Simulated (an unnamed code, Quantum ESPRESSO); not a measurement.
# Evanescent states of KZnF3, cubic perovskite type, lattice constant set to 3.946 Å, part 3 of 4

Wanted: the complex band structure of KZnF3, cubic perovskite type, lattice constant set to 3.946 Å, as for a tunnel barrier.

Quantum ESPRESSO 7.5; plane-wave DFT, LDA, GBRV ultrasoft pseudopotentials; cross-check by the unnamed code with PAW datasets.

So far. Step 2 (Ground state): The run needed 9 iterations to bring the estimated error under 1e-09 Ry.

## 3. Complex bands with pwcond.x (continued)

Level of this step: complex band structure by pwcond; plane-wave DFT, LDA, GBRV ultrasoft pseudopotentials (Quantum ESPRESSO).

K across = (1/4, 0) in the cell's reciprocal vectors; values within 0.0025 1/Å of each other count once, columns are sorted by size at each energy, a dash where no further value was kept. Table of Im kz of the slowest decaying states by energy, zero at the highest filled level of the SCF mesh:

```
energy (eV)  decay 1 (Å⁻¹)  decay 2 (Å⁻¹)  decay 3 (Å⁻¹)
      -1.92          0.185          0.309           0.55
      -1.44          0.435          0.617          0.708
      -0.96          0.554          0.773          0.776
      -0.48          0.282          0.625          0.813
      -0.24          0.412          0.644          0.823
       0.00          0.532           0.64           0.83
       0.24          0.636          0.833          0.929
       0.72          0.721          0.828          0.949
       1.20          0.797          0.807          0.971
       1.68          0.765           0.87          0.968
       2.16          0.705          0.922          0.943
       2.64          0.637          0.886           1.02
       2.88          0.602           0.87           1.03
       3.36          0.527          0.839           1.03
       3.84          0.444          0.807           0.98
       4.32          0.343          0.773          0.935
       4.80          0.196          0.735          0.891
       5.28          0.693          0.845          0.974
       5.76          0.647          0.797          0.958
       6.00          0.622          0.771          0.949
       6.48          0.568          0.714          0.931
       6.96          0.505          0.648          0.909
       7.44          0.053          0.431          0.568
```

## 4. Complex band structure, with epsproj = 0.01

A sensitivity test on the input.

cbs.w.in reads:

```
&inputcond
  outdir = './out'
  prefixl = 'scf'
  band_file = 'cbs.w'
  ikind = 0
  ewind = 4.0
  epsproj = 0.01
  nz1 = 7
  energy0 = 7.44
  denergy = -0.24
/
4
  0.00000000 0.00000000 1.00000000
  0.50000000 0.00000000 1.00000000
  0.50000000 0.50000000 1.00000000
  0.25000000 0.00000000 1.00000000
40
```

Run with:

```bash
$ OMP_NUM_THREADS=1 mpirun -n 2 pwcond.x -in cbs.w.in > cbs.w.out
```

Log:

```text
[banner, memory and clock lines left out]
Program PWCOND v.7.5 starts
[citation notice left out]

[...]
./out/scf.save/

     IMPORTANT: XC functional enforced from input :
     Exchange-correlation= PZ
                           (   1   1   0   0   0   0   0)
     Any further DFT definition will be discarded
     Please, verify this is what you really want

     Reading collected, re-writing distributed wavefunctions

===== INPUT FILE containing the left lead =====

     GEOMETRY:

     lattice parameter (alat)  =       7.4569  a.u.
     the volume                =     414.6368 (a.u.)^3
     the cross section         =      55.6048 (a.u.)^2
     l of the unit cell        =       1.0000 (alat)
     number of atoms/cell      =            5
     number of atomic types    =            3

     crystal axes: (cart. coord. in units of alat)
               a(1) = (  1.0000  0.0000  0.0000 )
               a(2) = (  0.0000  1.0000  0.0000 )
               a(3) = (  0.0000  0.0000  1.0000 )

   Cartesian axes

     site n.     atom                  positions (alat units)
          1        K      tau(  1)=(  0.0000  0.0000  1.0000  )
          2        F      tau(  2)=(  0.5000  0.5000  1.0000  )
          3        Zn     tau(  3)=(  0.5000  0.5000  0.5000  )
          4        F      tau(  4)=(  0.5000  0.0000  0.5000  )
          5        F      tau(  5)=(  0.0000  0.5000  0.5000  )

     nr1s                      =           32
     nr2s                      =           32
     nr3s                      =           32
     nr1sx                     =           32
     nr2sx                     =           32
     nr3sx                     =           32
     nr1                       =           36
     nr2                       =           36
     nr3                       =           36
     nr1x                      =           36
     nr2x                      =           36
     nr3x                      =           36

 _______________________________
  Radii of nonlocal spheres:

     type       ibeta     ang. mom.          radius (alat units)
       K          1         0                    0.2716
       K          2         0                    0.2716
       K          3         1                    0.2716
       K          4         1                    0.2716
       K          5         2                    0.2716
       K          6         2                    0.2716
       F          1         0                    0.1893
       F          2         0                    0.1893
       F          3         1                    0.1893
       F          4         1                    0.1893
       Zn         1         0                    0.2441
       Zn         2         0                    0.2441
       Zn         3         1                    0.2441
       Zn         4         1                    0.2441
       Zn         5         2                    0.2441
       Zn         6         2                    0.2441
----- General information -----

----- Complex band structure calculation -----

     nrx                       =           32
     nry                       =           32
     nz1                       =            7

     energy0               =         7.4E+00
     denergy               =        -2.4E-01
     nenergy               =         40
     ecut2d                =         4.0E+01
     ewind                 =         4.0E+00
     epsproj               =         1.0E-02

     number of k_|| points=    4
                       cryst. coord.
        k(    1) = (   0.0000000   0.0000000), wk =   0.2500000
        k(    2) = (   0.5000000   0.0000000), wk =   0.2500000
        k(    3) = (   0.5000000   0.5000000), wk =   0.2500000
        k(    4) = (   0.2500000   0.0000000), wk =   0.2500000
----- Information about left lead -----

     nocros                   =           26
     noins                    =           34
     norb                     =           86
     norbf                    =           86
     nrz                      =           32

      iorb      type   ibeta   ang. mom.   m       position (alat)
        1        1       1        0        1   taunew(   1)=(  0.0000  0.0000  0.0000)
        2        1       2        0        1   taunew(   2)=(  0.0000  0.0000  0.0000)
[...]
86        2       4        1        3   taunew(  86)=(  0.5000  0.5000  1.0000)
 ngper, shell number =          177          27
 ngper, n2d =          177          56
---  E-Ef =    7.4400000  k =    0.0000000   0.0000000
---  ie =          1  ik =          1
 Nchannels of the left tip =            0
 Right moving states:
   k1(2pi/a)   k2(2pi/a)   E-Ef (eV)
 Left moving states:
   k1(2pi/a)   k2(2pi/a)   E-Ef (eV)

---  E-Ef =    7.2000000  k =    0.0000000   0.0000000
---  ie =          2  ik =          1
 Nchannels of the left tip =            0
 Right moving states:
   k1(2pi/a)   k2(2pi/a)   E-Ef (eV)
 Left moving states:
   k1(2pi/a)   k2(2pi/a)   E-Ef (eV)
[... further energies and points left out ...]
---  E-Ef =   -1.6800000  k =    0.2500000   0.0000000
---  ie =         39  ik =          4
 Nchannels of the left tip =            1
 Right moving states:
   k1(2pi/a)   k2(2pi/a)   E-Ef (eV)
   0.0426972  -0.0000000  -1.6800000
 Left moving states:
   k1(2pi/a)   k2(2pi/a)   E-Ef (eV)
  -0.0426972  -0.0000000  -1.6800000

---  E-Ef =   -1.9200000  k =    0.2500000   0.0000000
---  ie =         40  ik =          4
 Nchannels of the left tip =            1
 Right moving states:
   k1(2pi/a)   k2(2pi/a)   E-Ef (eV)
  -0.1789653   0.0000000  -1.9200000
 Left moving states:
   k1(2pi/a)   k2(2pi/a)   E-Ef (eV)
   0.1789653   0.0000000  -1.9200000

[...]
```

The changed values were drawn from a wide range, not chosen for quality; the comparison shows what they did here together.

Beside the run it was changed from:

```
                                       quantity  this run  unchanged run  difference
peak of the smallest κ at the zone centre (Å⁻¹)     0.523          0.516      0.0070
```

At one or more of the first three k points this run gives no bounded stop band to compare.

The physical values in this table move by up to 1.4 %.

## 5. Complex bands with pwcond.x, with nenergy = 0

Another try, with an input changed as a hurried user might.

cbs.bad.in reads:

```
&inputcond
  outdir = './out'
  prefixl = 'scf'
  band_file = 'cbs.bad'
  ikind = 0
  ewind = 4.0
  epsproj = 1e-05
  nz1 = 7
  energy0 = 7.44
  denergy = -0.24
/
4
  0.00000000 0.00000000 1.00000000
  0.50000000 0.00000000 1.00000000
  0.50000000 0.50000000 1.00000000
  0.25000000 0.00000000 1.00000000
0
```

Run with:

```bash
$ OMP_NUM_THREADS=1 mpirun -n 2 pwcond.x -in cbs.bad.in > cbs.bad.out
```

Log:

```text
[banner, memory and clock lines left out]
Program PWCOND v.7.5 starts
[citation notice left out]

[...]
./out/scf.save/

     IMPORTANT: XC functional enforced from input :
     Exchange-correlation= PZ
                           (   1   1   0   0   0   0   0)
     Any further DFT definition will be discarded
     Please, verify this is what you really want

     Reading collected, re-writing distributed wavefunctions

===== INPUT FILE containing the left lead =====

     GEOMETRY:

     lattice parameter (alat)  =       7.4569  a.u.
     the volume                =     414.6368 (a.u.)^3
     the cross section         =      55.6048 (a.u.)^2
     l of the unit cell        =       1.0000 (alat)
     number of atoms/cell      =            5
     number of atomic types    =            3

     crystal axes: (cart. coord. in units of alat)
               a(1) = (  1.0000  0.0000  0.0000 )
               a(2) = (  0.0000  1.0000  0.0000 )
               a(3) = (  0.0000  0.0000  1.0000 )

   Cartesian axes

     site n.     atom                  positions (alat units)
          1        K      tau(  1)=(  0.0000  0.0000  1.0000  )
          2        F      tau(  2)=(  0.5000  0.5000  1.0000  )
          3        Zn     tau(  3)=(  0.5000  0.5000  0.5000  )
          4        F      tau(  4)=(  0.5000  0.0000  0.5000  )
          5        F      tau(  5)=(  0.0000  0.5000  0.5000  )

     nr1s                      =           32
     nr2s                      =           32
     nr3s                      =           32
     nr1sx                     =           32
     nr2sx                     =           32
     nr3sx                     =           32
     nr1                       =           36
     nr2                       =           36
     nr3                       =           36
     nr1x                      =           36
     nr2x                      =           36
     nr3x                      =           36

 _______________________________
  Radii of nonlocal spheres:

     type       ibeta     ang. mom.          radius (alat units)
       K          1         0                    0.2716
       K          2         0                    0.2716
       K          3         1                    0.2716
       K          4         1                    0.2716
       K          5         2                    0.2716
       K          6         2                    0.2716
       F          1         0                    0.1893
       F          2         0                    0.1893
       F          3         1                    0.1893
       F          4         1                    0.1893
       Zn         1         0                    0.2441
       Zn         2         0                    0.2441
       Zn         3         1                    0.2441
       Zn         4         1                    0.2441
       Zn         5         2                    0.2441
       Zn         6         2                    0.2441
----- General information -----

----- Complex band structure calculation -----

     nrx                       =           32
     nry                       =           32
     nz1                       =            7

     energy0               =         7.4E+00
     denergy               =        -2.4E-01
     nenergy               =          0
     ecut2d                =         4.0E+01
     ewind                 =         4.0E+00
     epsproj               =         1.0E-05

     number of k_|| points=    4
                       cryst. coord.
        k(    1) = (   0.0000000   0.0000000), wk =   0.2500000
        k(    2) = (   0.5000000   0.0000000), wk =   0.2500000
        k(    3) = (   0.5000000   0.5000000), wk =   0.2500000
        k(    4) = (   0.2500000   0.0000000), wk =   0.2500000
----- Information about left lead -----

     nocros                   =           26
     noins                    =           34
     norb                     =           86
     norbf                    =           86
     nrz                      =           32

      iorb      type   ibeta   ang. mom.   m       position (alat)
        1        1       1        0        1   taunew(   1)=(  0.0000  0.0000  0.0000)
        2        1       2        0        1   taunew(   2)=(  0.0000  0.0000  0.0000)
[...]
86        2       4        1        3   taunew(  86)=(  0.5000  0.5000  1.0000)
 ngper, shell number =          177          27
 ngper, n2d =          177         113
 ngper, shell number =          180          39
 ngper, n2d =          180         121
 ngper, shell number =          172          21
 ngper, n2d =          172         114
 ngper, shell number =          177          71
 ngper, n2d =          177         116

[...]
```

The run finished, but its numbers are not taken as the system's. The fault: no energies.

[end of part 3 of 4]

[Logs are printed without paths, hosts, clocks, repeated set-up lines and the standing remarks that a program may print on its own settings, such as how far it seeks lower states.]

[Hosts, paths, dates, database ids (printed as entryN), source tags and the programs' standing remarks are cut or masked in the printed files.]

[Maps of the electrostatic potential energy from the unnamed code leave out the sawtooth potential of an applied field or a dipole correction, so their vacuum need not be flat; planar profiles and work functions include it.]
